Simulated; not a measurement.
# Simulated STM of Ni(110)-(2x1)-O added row, part 2 of 4

Wanted: filled- and empty-state images of Ni(110)-(2x1)-O added row.

Plane-wave DFT, r2SCAN, built-in PAW (the session's first sound run).

So far, work function, upper face (eV): step 2 (relaxing the slab) 4.85.

### Step 3. Band densities for the images

This step: plane-wave DFT, r2SCAN, built-in PAW; Tersoff-Hamann images.

In the Tersoff-Hamann model the current follows the density of the states between the Fermi level and the bias, at the tip's place. That density is a faint tail, so the mesh is dense, empty bands are added and converged tightly, and narrow windows give the spectrum.

Contents of input.yaml:

```yaml
crystal:
  lattice:
    - [3.52, 0.0, 0.0]
    - [0.0, 4.9780317396, 0.0]
    - [0.0, 0.0, 22.0780317396]
  atoms:
    - { symbol: Ni, position: [0.0, 0.0, 0.3849980877], spin: 0.7 }
    - { symbol: Ni, position: [0.0, 0.5, 0.3849980877], spin: 0.7 }
    - { symbol: Ni, position: [0.5, 0.25, 0.4413666965], spin: 0.7 }
    - { symbol: Ni, position: [0.5, 0.75, 0.4413666965], spin: 0.7 }
    - { symbol: Ni, position: [0.0, 0.0, 0.4924925283], spin: 0.7 }
    - { symbol: Ni, position: [0.0, 0.5, 0.4954138194], spin: 0.7 }
    - { symbol: Ni, position: [0.5, 0.2538811704, 0.5498951834], spin: 0.7 }
    - { symbol: Ni, position: [0.5, 0.7461188296, 0.5498951834], spin: 0.7 }
    - { symbol: Ni, position: [0.0, 0.0, 0.6054472472], spin: 0.7 }
    - { symbol: O, position: [0.5, 0.0, 0.6184209534] }
magnetization:
  spin_polarized: true
kpoints:
  mp_grid: { grid: [18, 12, 1] }
hamiltonian:
  xc: r2scan
scf:
  occupations: { method: fermi_dirac, width: 0.05 }
  convergence: { dr2_threshold: 1.0e-09 }
  n_extra_bands: 22
efield:
  axis: 3
  dipole_correction: true
  ramp_position: 0.97
  ramp_width: 0.06
output:
  band_densities:
    - { e_range: [-0.2, 0] }
    - { e_range: [-0.7, 0] }
    - { e_range: [-1.5, 0] }
    - { e_range: [0, 0.2] }
    - { e_range: [0, 0.7] }
    - { e_range: [0, 1.5] }
    - { e_range: [-2.0, -1.8] }
    - { e_range: [-1.8, -1.6] }
    - { e_range: [-1.6, -1.4] }
    - { e_range: [-1.4, -1.2] }
    - { e_range: [-1.2, -1.0] }
    - { e_range: [-1.0, -0.8] }
    - { e_range: [-0.8, -0.6] }
    - { e_range: [-0.6, -0.4] }
    - { e_range: [-0.4, -0.2] }
    - { e_range: [0.2, 0.4] }
    - { e_range: [0.4, 0.6] }
    - { e_range: [0.6, 0.8] }
    - { e_range: [0.8, 1.0] }
    - { e_range: [1.0, 1.2] }
    - { e_range: [1.2, 1.4] }
    - { e_range: [1.4, 1.6] }
    - { e_range: [1.6, 1.8] }
    - { e_range: [1.8, 2.0] }
  band_residual_tolerance: 0.0001
  dos: { projected: true, e_range: [-5, 4] }
  write_potential: true
  write_density: true
  volumetric_format: npy
```

The run is started by

```
dft run input.yaml --threads 4 --pin off --max-ram 12288MiB --backend cpu --events-out ev --progress --plain --runs-dir out
```

Numbers of over 12 decimals in the logs are rounded to 6 here.

Output:

```text
[...]
Crystal: 10 atoms, lattice volume = 386.866 Å³
Basis set: ecut = 500 eV, 9835 PW (Γ), exchange–correlation on 108×160×648 points (64 copies of the dense FFT grid, shifted against one another)
Bands: 106, of which v1, the nominal top of the filled ones, is band 84 counted from 1 (83 counted from 0)
Symmetry: 4 space group operations
k-points: 70 of 216
[...]
Starting moments: Σ|m| = 6.3 μB on 9 of 10 sites
[...]
SCF iter   1: F=—  HF=-53160.059290 eV  |F-HF|=—  |Δ(HF+E_count)|=         —  Δρ=2.86e-2 (↑2.85e-2 ↓2.86e-2)  dr2=1.11e1  dr2_τ=1.29e-1  dr2_m=1.51e0  M=7.507 μB ∫|m|=7.953 μB  β_m=1.00  ethr=3.10e-3  p=0.000 e·Å  D=3.67e-8 V/Å  ΔV_dip=-0.00 eV  dr2_dipole=1.51e-2  V_vac-E_F(+/−)=7.34/7.34 eV  ⟨swp⟩=9.6  Hψ=76220  notcnv=0  defer=672
[...]
SCF iter  33: F=-53170.681670 eV  HF=-53170.681670 eV  |F-HF|=4.87e-10  |Δ(HF+E_count)|=  4.37e-11  Δρ=2.62e-7 (↑3.10e-8 ↓2.62e-7)  dr2=3.43e-10  dr2_τ=6.22e-13  dr2_m=4.91e-11  M=7.253 μB ∫|m|=8.801 μB  ethr=1.00e-12  p=-0.068 e·Å  D=-3.17e-2 V/Å  ΔV_dip=0.70 eV  dr2_dipole=2.13e-11  V_vac-E_F(+/−)=4.86/4.16 eV  ⟨swp⟩=8.9  Hψ=45203  notcnv=0
SCF 1 converged in 33 iterations: F = -53170.681670 eV  dr2 = 3.43e-10
[...]
Symmetry: 2 space group operations
k-points: 70 of 216 (time reversal used)
[...]
SCF iter   4: F=—  HF=-53170.681670 eV  |F-HF|=—  |Δ(HF+E_count)|=   1.97e-8  Δρ=1.69e-6 (↑1.42e-6 ↓1.69e-6)  dr2=8.62e-8  dr2_τ=1.15e-10  dr2_m=2.74e-10  M=7.253 μB ∫|m|=8.801 μB  β_m=1.20  ethr=1.00e-12  p=-0.068 e·Å  D=-3.17e-2 V/Å  ΔV_dip=0.70 eV  dr2_dipole=1.65e-8  V_vac-E_F(+/−)=4.86/4.16 eV  ⟨swp⟩=2.0  Hψ=50601  notcnv=0  κ⁻¹=3.5e-1(r=2)
[...]
this state was not tested for a lower state beside it, because the mixer in use, unlike msr1, does not test its closes by its own steps (another_mixer; see scf.mixing.algorithm and scf.lower_state_search)
SCF converged after 33 iterations
[...]
Magnetization: 7.2530 μB (87.6265 up, 80.3735 down)
Absolute magnetization: 8.8089 μB (∫|ρ↑−ρ↓|, with the PAW one-centre terms)
[...]
Per-site moments (μB) at R_I (Å): [(0.922610, 0.978972), (0.995941, 1.005577), (0.770112, 0.988421), (0.770112, 0.988421), (0.897985, 0.978972), (0.849151, 1.005577), (0.853072, 0.813177), (0.853072, 0.813177), (0.697073, 0.735552), (0.187986, 0.735552)]
Free energy (F): -53170.681670 eV
[...]
Internal energy: -53170.604361 eV  (E = F + TS)
E sigma→0 (E₀):  -53170.643016 eV
Entropy (-TS):   -0.077309 eV (-7.731 meV/atom)
Fermi energy:    1.487812 eV
Dipole field:    D = -0.031689 V/Å  (p = -0.067749 e·Å, saw-weighted, corrected)
Work function:   Φ+ = 4.8593 eV   Φ− = 4.1596 eV
[...]
--- Band table (eV; the first three rows and the last of 140) ---
  k-point 0 ↑: bands = [... 80 lower, 0.3490, 0.4131, 0.4416, 0.4454, 0.5306, 0.5528, 0.6913, 2.0492, ... 18 higher]
  k-point 1 ↑: bands = [... 80 lower, 0.3524, 0.3934, 0.4287, 0.4409, 0.5126, 0.5635, 0.6826, 1.7153, ... 18 higher]
  k-point 2 ↑: bands = [... 80 lower, 0.3389, 0.3434, 0.4008, 0.4185, 0.4752, 0.5770, 0.6450, 1.1795, ... 18 higher]
  k-point 69 ↓: bands = [... 80 lower, 1.4268, 1.8239, 1.8714, 1.9204, 1.9239, 2.0529, 2.2117, 2.2636, ... 18 higher]
--- Band densities, each state counted as filled ---
  window                                       electrons  max residual (eV)  cut levels
  e_range: [-0.2, 0]                 0.245370 + 1.763889             3.1e-6           0
  e_range: [-0.7, 0]                 1.106481 + 7.550926             3.1e-6           0
  e_range: [-1.5, 0]               11.518519 + 17.703704             3.1e-6           0
  e_range: [0, 0.2]                  0.250000 + 1.532407             8.0e-6           0
  e_range: [0, 0.7]                  0.898148 + 6.421296             4.8e-5           0
  e_range: [0, 1.5]                  1.916667 + 8.328704             4.8e-5           0
  e_range: [-2, -1.8]                2.449074 + 2.296296             2.8e-6           0
  e_range: [-1.8, -1.6]              3.273148 + 2.546296             2.8e-6           0
  e_range: [-1.6, -1.4]              2.981481 + 3.361111             2.8e-6           0
  e_range: [-1.4, -1.2]              3.277778 + 2.013889             2.8e-6           0
  e_range: [-1.2, -1]                3.708333 + 2.518519             2.8e-6           0
  e_range: [-1, -0.8]                1.412037 + 2.796296             2.8e-6           0
  e_range: [-0.8, -0.6]              0.777778 + 2.578704             2.8e-6           0
  e_range: [-0.6, -0.4]              0.259259 + 2.347222             2.8e-6           0
  e_range: [-0.4, -0.2]              0.236111 + 2.087963             2.6e-6           0
  e_range: [0.2, 0.4]                0.277778 + 1.763889             8.4e-6           0
  e_range: [0.4, 0.6]                0.236111 + 2.398148             3.9e-5           0
  e_range: [0.6, 0.8]                0.291667 + 1.180556             4.8e-5           0
  e_range: [0.8, 1]                  0.236111 + 0.583333             2.8e-5           0
  e_range: [1, 1.2]                  0.300926 + 0.449074             4.3e-5           0
  e_range: [1.2, 1.4]                0.194444 + 0.291667             4.1e-5           0
  e_range: [1.4, 1.6]                0.328704 + 0.347222             4.1e-5           0
  e_range: [1.6, 1.8]                0.347222 + 0.291667             2.3e-5           0
  e_range: [1.8, 2]                  0.189815 + 0.305556             4.4e-5           0
```

It took 33 min on 4 threads of Arm Neoverse V1, shared host; peak memory 7.1 GiB.

Reading the cycles: dr2 is the Hartree energy of the density residual (eV), the measure of convergence; HF is the Harris–Foulkes estimate of the energy, which meets the free energy F at convergence.

This step gave:

| Property | Result |
| --- | --- |
| energy at zero smearing | -53170.6430 eV |
| total moment | 7.253 μB |
| work function, upper face | 4.859 eV |
| work function, lower face | 4.160 eV |
| dipole along the normal | -0.06775 e·Å |
| decay constant at -0.2 V | 1.375 Å⁻¹ |
| decay constant at -0.7 V | 1.391 Å⁻¹ |
| decay constant at -1.5 V | 1.390 Å⁻¹ |
| decay constant at +0.2 V | 1.346 Å⁻¹ |
| decay constant at +0.7 V | 1.277 Å⁻¹ |
| decay constant at +1.5 V | 1.137 Å⁻¹ |
| step between the vacuum levels | 0.6996 eV |

Tip height over the top atom over a1 and a2. Constant current at the density 4.045e-07 e/Å^3, sample bias +0.2 V.

Values in Å, 12 rows by 16 columns, each cell a mean:
```
3.71 3.70 3.68 3.66 3.63 3.61 3.59 3.57 3.57 3.58 3.59 3.62 3.64 3.67 3.69 3.70
3.66 3.65 3.64 3.61 3.58 3.56 3.53 3.52 3.51 3.52 3.54 3.57 3.59 3.62 3.64 3.66
3.59 3.58 3.56 3.53 3.50 3.47 3.44 3.42 3.42 3.43 3.45 3.48 3.52 3.55 3.57 3.58
3.47 3.46 3.45 3.42 3.38 3.34 3.31 3.29 3.28 3.29 3.32 3.36 3.39 3.43 3.45 3.47
3.37 3.36 3.34 3.31 3.27 3.23 3.19 3.17 3.16 3.18 3.21 3.25 3.28 3.32 3.35 3.36
3.30 3.29 3.27 3.24 3.20 3.16 3.13 3.10 3.10 3.11 3.14 3.18 3.22 3.25 3.28 3.29
3.33 3.32 3.30 3.27 3.23 3.20 3.16 3.14 3.13 3.14 3.17 3.21 3.25 3.29 3.31 3.33
3.43 3.42 3.40 3.37 3.34 3.30 3.26 3.24 3.23 3.25 3.28 3.31 3.35 3.39 3.41 3.43
3.54 3.53 3.51 3.48 3.45 3.42 3.38 3.36 3.36 3.37 3.40 3.43 3.46 3.50 3.52 3.54
3.64 3.63 3.61 3.59 3.56 3.53 3.50 3.49 3.48 3.49 3.51 3.54 3.57 3.60 3.62 3.63
3.69 3.68 3.67 3.64 3.62 3.59 3.57 3.56 3.55 3.56 3.58 3.60 3.63 3.66 3.68 3.69
3.72 3.71 3.69 3.67 3.65 3.62 3.60 3.59 3.59 3.59 3.61 3.63 3.66 3.68 3.70 3.71
```
Columns: a1 from 0 to 0.963; rows upwards: a2 from 0 to 0.95.

Tip height over the top atom over a1 and a2. Constant current at the density 3.161e-07 e/Å^3, sample bias +0.2 V, tip polarisation 0.4 along the up spin.

Ten even steps from '_' (3.02 Å) to '@' (3.74 Å):
```
@@@@@@@@@@@@@@%%%%%%%%############%%%%%%%%@@@@@@@@@@@@
@@@@@@@@@@%%%%%%%%####################%%%%%%%%@@@@@@@@
@@@@@@%%%%%%%%########************########%%%%%%%%@@@@
%%%%%%%%%%######**********++++**********######%%%%%%%%
##########******++++++++========++++++++******########
**********++++++======------------======++++++********
++++++++++======----::::::::::::::::----======++++++++
==========------::::................::::------========
==----------::::......____________......::::----------
----------::::::....________________....::::::--------
==----------::::......____________......::::----------
==========------::::................::::------========
++++++++++======----::::::::::::::::----======++++++++
**********++++++======------------======++++++********
##########******++++++++========++++++++******########
%%%%%%%%%%######**********++++**********######%%%%%%%%
@@@@@@%%%%%%%%########************########%%%%%%%%@@@@
@@@@@@@@@@%%%%%%%%####################%%%%%%%%@@@@@@@@
@@@@@@@@@@@@@@%%%%%%%%############%%%%%%%%@@@@@@@@@@@@
@@@@@@@@@@@@@@%%%%%%%%%%########%%%%%%%%%%@@@@@@@@@@@@
```
Columns: a1 from 0 to 0.963; rows upwards: a2 from 0 to 0.95.

Tip height over the top atom over a1 and a2. Constant current at the density 2.773e-06 e/Å^3, sample bias -0.7 V.

Ten even steps from '0' (2.94 Å) to '9' (3.78 Å):
```
999999888777666677788899999
999998887776666667778889999
999888877766655666777888899
888887776655555555667778888
777777665554444445556677777
666666554443333334445566666
555555443322222222334455555
444444332211111111223344444
443333222110000001122233334
333332221100000000112223333
443333222110000001122233334
444444332211111111223344444
555555443322222222334455555
666666554443333334445566666
777777665554444445556677777
888887776655555555667778888
999888877766655666777888899
999998887776666667778889999
999999888777666677788899999
999999888777766777788899999
```
Columns: a1 from 0 to 0.963; rows upwards: a2 from 0 to 0.95.

Tip height over the top atom over a1 and a2. Constant current at the density 1.972e-06 e/Å^3, sample bias -0.7 V, tip polarisation 0.4 along the up spin.

Ten even steps from '0' (2.93 Å) to '9' (3.79 Å):
```
999999888776666667788899999
999998887766666666778889999
999888877666555566677888899
888887776655544555667778888
777777665544444444556677777
776666554433333333445566667
665555443322211222334455556
554444332211100111223344445
444433322110000001122333444
443333221100000000112233334
444433322110000001122333444
554444332211100111223344445
665555443322211222334455556
776666554433333333445566667
777777665544444444556677777
888887776655544555667778888
999888877666555566677888899
999998887766666666778889999
999999888776666667788899999
999999888776666667788899999
```
Columns: a1 from 0 to 0.963; rows upwards: a2 from 0 to 0.95.

Density over a1 and a2. Constant height 3.5 Å over the top atom, sample bias +0.7 V.

Ten even steps from '_' (0.96 × 1e-6 e/Å³) to '@' (3.99 × 1e-6 e/Å³):
```
@@@@@@%%%%##**++++==----::::::::----==++++**##%%%%@@@@
@@%%%%%%##****++====----::::::::----====++****##%%%%%%
%%######****++====--::::::::::::::::--====++****######
********++++==----::::::........::::::----==++++******
++++++======----::::................::::----======++++
======------::::........________........::::------====
------::::::::......________________......::::::::----
::::::::........________________________........::::::
::............____________________________............
..............____________________________............
::............____________________________............
::::::::........________________________........::::::
------::::::::......________________......::::::::----
======------::::........________........::::------====
++++++======----::::................::::----======++++
********++++==----::::::........::::::----==++++******
%%######****++====--::::::::::::::::--====++****######
@@%%%%%%##****++====----::::::::----====++****##%%%%%%
@@@@@@%%%%##**++++==----::::::::----==++++**##%%%%@@@@
@@@@@@@@%%##****++==------::::------==++****##%%@@@@@@
```
Columns: a1 from 0 to 0.963; rows upwards: a2 from 0 to 0.95.

Local density of states 4 A over the top atom against energy, zero at the Fermi level; values in e/(Å³ eV):

```
energy (eV)  mean over the cell  over O (atom 10)  over Ni (atom 9)
      -1.90              5.8e-7            7.4e-7            9.7e-7
      -1.70              9.3e-7            1.2e-6            1.6e-6
      -1.50              9.4e-7            1.1e-6            1.6e-6
      -1.30              7.7e-7            9.1e-7            1.5e-6
      -1.10              1.6e-6            1.9e-6            2.9e-6
      -0.90              1.5e-6            2.1e-6            2.6e-6
      -0.70              1.5e-6            1.9e-6            2.8e-6
      -0.50              1.3e-6            1.3e-6            3.1e-6
      -0.30              5.9e-7            5.7e-7            1.2e-6
      -0.10              6.1e-7            7.1e-7            1.1e-6
       0.10              5.2e-7            6.3e-7            9.1e-7
       0.30              6.2e-7            7.8e-7            9.6e-7
       0.50              9.8e-7            7.1e-7            1.7e-6
       0.70              1.6e-6            1.2e-6            2.8e-6
       0.90              1.1e-6            7.2e-7            2.1e-6
       1.10              1.7e-6            1.5e-6            2.3e-6
       1.30              3.2e-6            3.2e-6            4.5e-6
       1.50              3.5e-6            3.3e-6            5.4e-6
       1.70              1.9e-6            1.7e-6            3.0e-6
       1.90              4.9e-6            5.2e-6            6.5e-6
```

Spin polarisation of the vacuum states at 4 A against energy, zero at the Fermi level:

```
energy (eV)  mean over the cell  over O (atom 10)  over Ni (atom 9)
      -1.90               0.354             0.247             0.296
      -1.70               0.588             0.557             0.581
      -1.50               0.378             0.518             0.458
      -1.30               0.306             0.297             0.395
      -1.10             -0.0803            -0.105            0.0196
      -0.90              -0.347            -0.126            -0.269
      -0.70              -0.669            -0.734            -0.684
      -0.50              -0.860            -0.920            -0.854
      -0.30              -0.786            -0.870            -0.711
      -0.10              -0.574            -0.838            -0.379
       0.10              -0.580            -0.587            -0.465
       0.30              -0.492            -0.760            -0.435
       0.50              -0.195            -0.110            -0.287
       0.70               0.447             0.683             0.165
       0.90               0.443             0.455             0.438
       1.10              -0.381            -0.410            -0.302
       1.30               0.199             0.426            0.0760
       1.50               0.206             0.415            0.0916
       1.70               0.382             0.543             0.214
       1.90              -0.781            -0.861            -0.785
```

States from -0.2 to 0 eV. The planar mean of the window's density by height over the top atom:

```
height over the top atom (Å)  planar mean of the window's density (e/Å³)
                        1.50                                      1.4e-4
                        1.75                                      7.0e-5
                        2.00                                      3.4e-5
                        2.25                                      1.7e-5
                        2.50                                      8.1e-6
                        2.75                                      4.0e-6
                        3.00                                      2.0e-6
                        3.25                                      9.8e-7
                        3.50                                      4.9e-7
                        3.75                                      2.4e-7
                        4.00                                      1.2e-7
                        4.25                                      6.2e-8
                        4.50                                      3.1e-8
                        4.75                                      1.6e-8
                        5.00                                      8.1e-9
                        5.25                                      4.2e-9
                        5.50                                      2.1e-9
                        5.75                                      1.1e-9
                        6.00                                     5.6e-10
                        6.25                                     2.9e-10
                        6.50                                     1.5e-10
                        6.75                                     7.5e-11
```

Projected DOS per atom over height of the atomic layer and energy from the Fermi level. Layers: Ni2 Ni2 Ni2 Ni2 NiO from below.

Ten even steps from '0' (0.10 states/eV) to '9' (3.79 states/eV), each cell a mean:
```
00000
00000
00000
00000
00000
00000
00000
00010
42221
12221
33231
44343
78774
97785
75563
65452
56551
54541
33430
23420
12310
01200
```
Columns: height of the atomic layer (Å) from 8.5 to 13.5 (not evenly spaced); rows upwards: energy from the Fermi level (eV) from -4.97 to 3.92.

Spin density in the cb plane at fractional x = 0.500, with atoms of Ni and O within 0.2 Å of it.

Ten even steps from '0' (0.0 e/Å³) to '9' (2.7 e/Å³), each cell a mean:
```
00000000000000000000001100000000000000000000
00000000000010000010000000000000000000000000
00000000000471000175000000000000000000000000
00000000000361000284000000000000000000000000
00000000000010000011000000000000000000000000
00000000000000000000000000000000000000000000
00000000000000000000000000000000000000000000
00000000000000000000000000000000000000000000
00000000000130000142000000000000000000000000
00000000000591000296000000000000000000000000
00000000000230000031000000000000000000000000
00000000000000000000000000000000000000000000
00000000000000000000001100000000000000000000
```
Columns run along c (16.0 Å, from fractional 0.25 to 0.97 of the cell), rows up along b (5.0 Å). Atoms in or near the plane, at fractional coordinates: Ni at (0.44, 0.25), Ni at (0.44, 0.75), Ni at (0.55, 0.25), Ni at (0.55, 0.75), O at (0.62, 0.00).

Band density in the cb plane at fractional x = 0.500, with atoms of Ni and O within 0.2 Å of it.

Ten steps, logarithmic in the rise over the least value, from '0' (0.00 Å⁻³) to '9' (0.58 Å⁻³), each cell a mean:
```
00000000001111000111034431000000000000000000
00000000012553101354111110000000000000000000
00000000015896202697310000000000000000000000
00000000014896202598420000000000000000000000
00000000002453101355310000000000000000000000
00000000001111000111100000000000000000000000
00000000000110000011100000000000000000000000
00000000001332001233210000000000000000000000
00000000013685201487410000000000000000000000
00000000015896302698410000000000000000000000
00000000014774101576210000000000000000000000
00000000001331000132022220000000000000000000
00000000000110000010145541000000000000000000
```
Columns run along c (16.0 Å, from fractional 0.25 to 0.97 of the cell), rows up along b (5.0 Å). Atoms in or near the plane, at fractional coordinates: Ni at (0.44, 0.25), Ni at (0.44, 0.75), Ni at (0.55, 0.25), Ni at (0.55, 0.75), O at (0.62, 0.00).

(Continued in part 3 of 4.)

[Logs are printed without paths, hosts, clocks, repeated set-up lines and the standing remarks that a program may print on its own settings, such as how far it seeks lower states.]

[Hosts, paths, dates, database ids (printed as entryN), source tags and the programs' standing remarks are cut or masked in the printed files.]
